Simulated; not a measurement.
# Tl2PtC2 (built on the sites of a database entry of Na2PdC2): phonon inputs changed, part 2 of 2

Wanted: the effect of changed and faulty phonon settings on Tl2PtC2 (built on the sites of a database entry of Na2PdC2).

DFT PBEsol, scalar-relativistic, plane waves, PAW.

So far, highest frequency on the path or at a solved wavevector (cm⁻¹): step 3 (the dispersion) 1817.

The structure was built from a prototype and need not be the compound's stable phase.

## (4) Test: looser force threshold

The change under test: looser force threshold. Small displacements give small forces, which a loose threshold can swamp. Against the base run the input also has finite displacements, to which this key belongs, in place of linear response, in the unit cell and a cap on SCF iterations.

input.yaml reads:

```yaml
crystal:
  lattice:
    - [4.9068469888, -3.3938e-06, 0.0]
    - [-2.4534205553, 4.2494558416, 0.0]
    - [0.0, 0.0, 5.2095241648]
  atoms:
    - { symbol: Tl, position: [0.3333333333, 0.6666666667, 0.7966088505] }
    - { symbol: Tl, position: [0.6666666667, 0.3333333333, 0.2033911495] }
    - { symbol: Pt, position: [0.0, 0.0, 0.0] }
    - { symbol: C, position: [0.0, 0.0, 0.6218403294] }
    - { symbol: C, position: [0.0, 0.0, 0.3781596706] }
kpoints:
  mp_grid: { grid: [10, 10, 6] }
hamiltonian:
  xc: pbesol
scf:
  occupations: { method: methfessel_paxton, width: 0.15 }
  max_iter: 80
output:
  eigenvalues: true
phonons:
  method: fd
  supercell: [1, 1, 1]
  dr2_threshold: 0.0001
  amplitude: 0.002
```

Started as:

```console
dft run input.yaml --threads 8 --pin off --max-ram 14336MiB --backend cpu --events-out ev --progress --plain --runs-dir out
```

Numbers of over 12 decimals in the logs are rounded to 6 here.

The program printed:

```text
Warning: phonons.dr2_threshold = 1e-4 eV is looser than this run's default, which is 1e-7 eV or tighter. The error in the forces grows as the threshold's square root, so leave the key out unless less accurate forces are enough
[...]
Crystal: 5 atoms, lattice volume = 108.626 Å³
Basis set: ecut = 420 eV, 2123 PW (Γ), exchange–correlation on 72×72×72 points (8 copies of the dense FFT grid, shifted against one another)
Bands: 32, of which v1, the nominal top of the filled ones, is band 26 counted from 1 (25 counted from 0)
Symmetry: 12 space group operations
k-points: 72 of 600
[...]
SCF iter   1: F=—  HF=-35466.010160 eV  |F-HF|=—  |Δ(HF+E_count)|=         —  Δρ=4.17e-3  dr2=1.72e-2  ethr=1.77e-3  ⟨swp⟩=5.7  Hψ=9111  notcnv=0
[...]
SCF iter   6: F=-35466.009535 eV  HF=-35466.009533 eV  |F-HF|=2.10e-6  |Δ(HF+E_count)|=   2.92e-5  S|Δr|=    0.00e0  Δρ=2.81e-5  dr2=1.46e-6  ethr=3.90e-8  ⟨swp⟩=8.0  Hψ=11850  notcnv=0
SCF 1 converged in 6 iterations: F = -35466.009535 eV  dr2 = 1.46e-6
[...]
Symmetry: 2 space group operations
k-points: 172 of 600 (time reversal used)
[...]
SCF iter   3: F=-35466.009510 eV  HF=-35466.009510 eV  |F-HF|=2.20e-7  |Δ(HF+E_count)|=   1.77e-8  S|Δr|=    0.00e0  Δρ=1.50e-5  dr2=3.45e-7  ethr=9.47e-9  ⟨swp⟩=5.4  Hψ=21837  notcnv=0
SCF 2 converged in 3 iterations: F = -35466.009510 eV  dr2 = 3.45e-7
[...]
SCF iter   2: F=-35466.009475 eV  HF=-35466.009477 eV  |F-HF|=2.05e-6  |Δ(HF+E_count)|=   2.33e-5  S|Δr|=    0.00e0  Δρ=1.00e-4  dr2=6.99e-6  ethr=1.15e-7  ⟨swp⟩=4.4  Hψ=26153  notcnv=0
SCF 3 converged in 2 iterations: F = -35466.009475 eV  dr2 = 6.99e-6
[...]
SCF iter   2: F=-35466.009476 eV  HF=-35466.009474 eV  |F-HF|=1.32e-6  |Δ(HF+E_count)|=   9.59e-6  S|Δr|=    0.00e0  Δρ=5.38e-5  dr2=2.07e-6  ethr=1.69e-8  ⟨swp⟩=4.1  Hψ=24194  notcnv=0
SCF 4 converged in 2 iterations: F = -35466.009476 eV  dr2 = 2.07e-6
[...]
SCF iter   2: F=-35466.009531 eV  HF=-35466.009530 eV  |F-HF|=1.07e-6  |Δ(HF+E_count)|=   9.30e-6  S|Δr|=    0.00e0  Δρ=2.47e-5  dr2=1.16e-6  ethr=8.67e-9  ⟨swp⟩=5.0  Hψ=22561  notcnv=0
SCF 5 converged in 2 iterations: F = -35466.009531 eV  dr2 = 1.16e-6
[...]
SCF iter   2: F=-35466.009531 eV  HF=-35466.009529 eV  |F-HF|=1.95e-6  |Δ(HF+E_count)|=   8.18e-6  S|Δr|=    0.00e0  Δρ=2.62e-5  dr2=1.20e-6  ethr=5.66e-9  ⟨swp⟩=5.0  Hψ=21755  notcnv=0
SCF 6 converged in 2 iterations: F = -35466.009531 eV  dr2 = 1.20e-6
WARN: the harmonic batch's force constants are those of the typed 0.002 Å and are not confirmed by those of another step (scf.occupations.method, Limitations): at a shorter step the SCFs' stop would leave too much of the work: a tighter phonons.dr2_threshold lets one be taken
SCF converged after 6 iterations
[...]
Free energy (F): -35466.009535 eV
[...]
Internal energy: -35466.010437 eV  (E = F + TS)
E sigma→0 (E₀):  -35466.009761 eV
Entropy (-TS):   0.000902 eV (0.180 meV/atom)
Fermi energy:    8.916996 eV
[...]
--- Forces (eV/Å), atoms counted from 1 ---
  atom   1  Tl     0.00000000     0.00000000    -0.00004098
  atom   2  Tl    -0.00000000    -0.00000000     0.00004098
  atom   3  Pt     0.00000000    -0.00000000     0.00000000
  atom   4  C      0.00000000     0.00000000     0.00005729
  atom   5  C     -0.00000000    -0.00000000    -0.00005729
  max |Σ_I F_I| component: 2.78e-17 eV/Å
--- Band table (eV; the first three rows and the last of 72) ---
  k-point 0: bands = [... 22 lower, 5.9320, 5.9320, 6.2146, 8.2671, 11.5858, 12.0651, 12.0651, 13.0277, ... 2 higher]
  k-point 1: bands = [... 22 lower, 6.1666, 6.4734, 6.4734, 8.5942, 11.3902, 11.7893, 11.7893, 12.8307, ... 2 higher]
  k-point 2: bands = [... 22 lower, 6.4729, 7.5094, 7.5094, 9.1798, 10.8627, 10.8627, 11.1145, 12.8109, ... 2 higher]
  k-point 71: bands = [... 22 lower, 6.5420, 6.7726, 7.7465, 7.8398, 9.6070, 9.7439, 12.5363, 12.5543, ... 2 higher]
--- Phonons: 5 displaced members + reference (amplitude 0.002 Å, Σ member SCF iterations 11) ---
  symmetry images taken by strict's conditions (phonons.symmetry_images: auto; settled by no image being taken that strict refuses)
  ASR residual: 7.424e-1 → 0.000e0 eV/Å²; symmetrization residual: 1.588e-1 eV/Å²
  largest component of a force at the reference: 5.7e-5 eV/Å
  ASR residual per site (eV/Å²): 2.09e-1 2.09e-1 9.25e-2 7.42e-1 7.42e-1
[...]
zero-point energy: 0.258684 eV/cell   skipped modes (ω ≤ 0): 3   left out of the sums: 7.41e-5 of the cell's modes: C_V's classical limit lies that fraction below 3 k_B per atom; for a crystal, a wire or a layer, F and S can be off by more, and a phonons.interpolated_qmesh denser along its periods is the remedy for the sampling
```

Elapsed: 18 s, on 8 threads of Arm Neoverse V2, shared host; peak memory 0.85 GiB; 2.3 min of CPU time.

The run finished. A setting was moved off its sound value on purpose, so it serves as a test and not as the result.

The fault put into the input: a force threshold too loose for the displacement.

## (5) Test: listed wavevectors

The change under test: listed wavevectors. Wavevectors can be solved one by one, with no interpolation.

input.yaml, as its differences from that of step 4:

```diff
@@ -17,3 +17,2 @@
   occupations: { method: methfessel_paxton, width: 0.15 }
-  max_iter: 80
 output:
@@ -21,5 +20,3 @@
 phonons:
-  method: fd
-  supercell: [1, 1, 1]
-  dr2_threshold: 0.0001
-  amplitude: 0.002
+  method: dfpt
+  qpoints: [[0.5, 0, 0], [0.5, 0.5, 0], [0.25, 0, 0]]
```

The program printed:

```text
Warning: the 10x10x6 k mesh does not hold 1 of the 3 requested q, among them q = (0.25, 0, 0) of phonons.qpoints (the mesh's divisions times q: (2.5, 0, 0)), which it misses, and the deck smears. If the converged state has partly filled bands (fractional occupations, or a band filled at one k or k + q and empty at another: a metal; a gapped crystal whose smearing reaches a band edge, as Fermi-Dirac does for a gap under about twenty widths; or one whose k mesh leaves the Fermi level beyond a band edge at some k + q) the run will refuse this, after the SCF or at the pair pass of the first q whose k + q partners show such bands. [rest of the remark cut]
Warning: the 10x10x6 k mesh does not hold 1 of the 3 requested q, among them q = (0.25, 0, 0) of phonons.qpoints (the mesh's divisions times q: (2.5, 0, 0)), which it misses. Where each spin channel of the converged state fills one whole number of bands, its own, at every k and k + q (a gapped crystal under scf.occupations.method: fixed, without spin polarisation, is such a state), the run solves such a q all the sam [...]
Engine: dft, aarch64-unknown-linux-gnu
Pseudopotentials: kind: paw
Pseudopotential: Tl, paw, valence charge 13, recommended cutoff 420 eV (normal), Tl.paw
Pseudopotential: Pt, paw, valence charge 18, recommended cutoff 420 eV (normal), Pt.paw
Pseudopotential: C, paw, valence charge 4, recommended cutoff 420 eV (normal), C.paw
Functional definition: PBEsol
  exchange = pbesol_x
  correlation = pbesol_c
Crystal: 5 atoms, lattice volume = 108.626 Å³
Basis set: ecut = 420 eV (smoothed over ±3.0 %; plane waves to 437.0 eV, density to 1747.9 eV), 2255 PW (Γ), exchange–correlation on 72×72×72 points (8 copies of the dense FFT grid, shifted against one another)
Bands: 32, of which v1, the nominal top of the filled ones, is band 26 counted from 1 (25 counted from 0)
Symmetry: 12 space group operations
k-points: 172 of 600 (irreducible under 2 space group operations, time reversal used)
Non-local potential: Tl, projectors of the file, l = 0: 2, l = 1: 2, l = 2: 2, l = 3: 1
Non-local potential: Pt, projectors of the file, l = 0: 3, l = 1: 2, l = 2: 2, l = 3: 1
Non-local potential: C, projectors of the file, l = 0: 2, l = 1: 2, l = 2: 1
PAW form: soft (Blöchl's): semilocal exchange-correlation on the pseudo side does not see the compensation charge
PAW frozen core: Tl, regenerated for the run's functional, and the local potential with it (the file was generated under x = pbe(κ = 0.804, μ = 0.219515), c = pbe(β = 0.066725))
PAW frozen core: Pt, regenerated for the run's functional, and the local potential with it (the file was generated under x = pbe(κ = 0.804, μ = 0.219515), c = pbe(β = 0.066725))
[...]
SCF iter   8: F=—  HF=-35466.009445 eV  |F-HF|=—  |Δ(HF+E_count)|=   1.05e-7  S|Δr|=    0.00e0  Δρ=1.82e-6  dr2=3.88e-9  ethr=1.84e-10  ⟨swp⟩=2.0  Hψ=8939  notcnv=0
SCF iter   9: F=—  HF=-35466.009445 eV  |F-HF|=—  |Δ(HF+E_count)|=   6.24e-9  S|Δr|=    0.00e0  Δρ=4.37e-7  dr2=2.08e-10  ethr=7.47e-12  ⟨swp⟩=2.0  Hψ=8887  notcnv=0
SCF iter  10: F=-35466.009445 eV  HF=-35466.009445 eV  |F-HF|=0.00e0  |Δ(HF+E_count)|=  3.57e-10  S|Δr|=    0.00e0  Δρ=7.17e-8  dr2=6.56e-12  ethr=1.00e-12  ⟨swp⟩=8.6  Hψ=32090  notcnv=0
SCF 1 converged in 10 iterations: F = -35466.009445 eV  dr2 = 6.56e-12
[...]
DFPT response loops at Γ: preconditioner auto → Kerker (q_TF=auto, 2.413 Å⁻¹) (partly filled bands, converged f_vac=0.071); β = 1.00, the filter's whole step (`scf.mixing.beta` (0.50) is not read by the response loops under this deck's `scf.mixing.preconditioner`; to damp them name `kerker` or `kerker_dos`, under which they read `scf.mixing.beta`, and type it under 1.00, their step now; both keys bind the ground state too); Broyden in place of MSR1
Step failed. What follows is not a result of the run: it is the report of the last solve that finished, which converged after 10 SCF iterations.
Free energy (F): -35466.009445 eV
Harris-Foulkes:  -35466.009445 eV  (|F-HF|=0.00e0)
Internal energy: -35466.010347 eV  (E = F + TS)
E sigma→0 (E₀):  -35466.009670 eV
Entropy (-TS):   0.000902 eV (0.180 meV/atom)
Fermi energy:    8.917412 eV
Step filling:    the computed levels leave a gap of 0.0026 eV = 0.0 smearing widths at the electron count; against every level under it full and every level over it empty, smearing changes F+E_penalty+E_count by -0.341 meV and its σ→0 estimate by -0.566 meV
--- Per-component energies (eV) ---
  E_band       = -390.579705
  E_kinetic    = 1478.143461
  E_local      = -5161.838167  (includes V_loc(G=0)·N_el)
  E_nonlocal   = 897.286684
  E_hartree    = 1974.071746
  E_xc         = -811.168183
  E_vxc        = -702.199301  (∫ρ·V_xc dr)
  E_paw        = -29540.480251  (= ΣΔE_a)
  E_vpaw       = -850.116207  (= ΣTr[D̂ρ^β])
  E_aug_tail   = 0.000302  (compensation charges beyond the density's cutoff)
  E_ewald      = -4302.431651
  E_core_change = 0.405712  (= ΣΔE_core)
  E_smearing   = 0.000902  (= −TS)
  E_closure    = -0.000000  (closes the sum)
  Σ components = -35466.009445   (vs F -35466.009445, Δ=0.00e0)
--- Band table (eV; the first three rows and the last of 172) ---
  k-point 0: bands = [... 22 lower, 5.9323, 5.9323, 6.2152, 8.2675, 11.5861, 12.0655, 12.0655, 13.0281, ... 2 higher]
  k-point 1: bands = [... 22 lower, 6.1671, 6.4737, 6.4737, 8.5948, 11.3908, 11.7896, 11.7896, 12.8311, ... 2 higher]
  k-point 2: bands = [... 22 lower, 6.4733, 7.5097, 7.5097, 9.1803, 10.8630, 10.8630, 11.1155, 12.8118, ... 2 higher]
  k-point 171: bands = [... 22 lower, 6.2828, 6.3515, 7.2973, 7.7195, 9.9958, 10.3576, 13.0430, 13.1212, ... 2 higher]
End of that report.
Error: the 10x10x6 k mesh cannot serve 1 of the 3 requested q, among them q = (0.25, 0, 0) of phonons.qpoints (the mesh's divisions times q: (2.5, 0, 0)), which it misses, and this state has partly filled bands (fractional occupations, or a band filled at one k or k + q and empty at another: a metal; a gapped crystal whose smearing reaches a band edge, as Fermi-Dirac does for a gap under about twenty widths; or one w [...]
```

Run time: 6.7 s. Hardware: 8 threads; peak memory 1.4 GiB.

The run ended with an error after its SCF cycle had converged; no result of it is taken.

The program's message: “the 10x10x6 k mesh cannot serve 1 of the 3 requested q, among them q = (0.25, 0, 0) of phonons.qpoints (the mesh's divisions times q: (2.5, 0, 0)), which it misses, and this state has partly filled ba …”

## (6) Results

```
highest optical mode at the zone centre (no LO-TO term), base : 1817 cm⁻¹
lowest optical zone-centre mode, base                         : 11.5 cm⁻¹
```

With finite displacements and looser force threshold in place of linear response, the modes at Γ move by up to 52.0 cm⁻¹, and the result is not to be trusted. With listed wavevectors the run ended with an error. The base run itself has imaginary modes: it ran to its end, but the structure is not a minimum. With no gap, or one that is small against the smearing, the frequencies hang on the k mesh and the smearing, most of all near Kohn anomalies. An optical mode within 15 cm⁻¹ of zero is at the mercy of small errors in the force constants, and even its sign is uncertain. Spin-orbit coupling is left out, which can matter for the heavy elements here. The starting cell was built on a prototype and not taken from a measurement, so the phase need not exist. These are harmonic frequencies at zero temperature: anharmonic shifts, linewidths and thermal expansion are left out.

[Logs are printed without paths, hosts, clocks, repeated set-up lines and the standing remarks that a program may print on its own settings, such as how far it seeks lower states.]

[Hosts, paths, dates, database ids (printed as entryN), source tags and the programs' standing remarks are cut or masked in the printed files.]
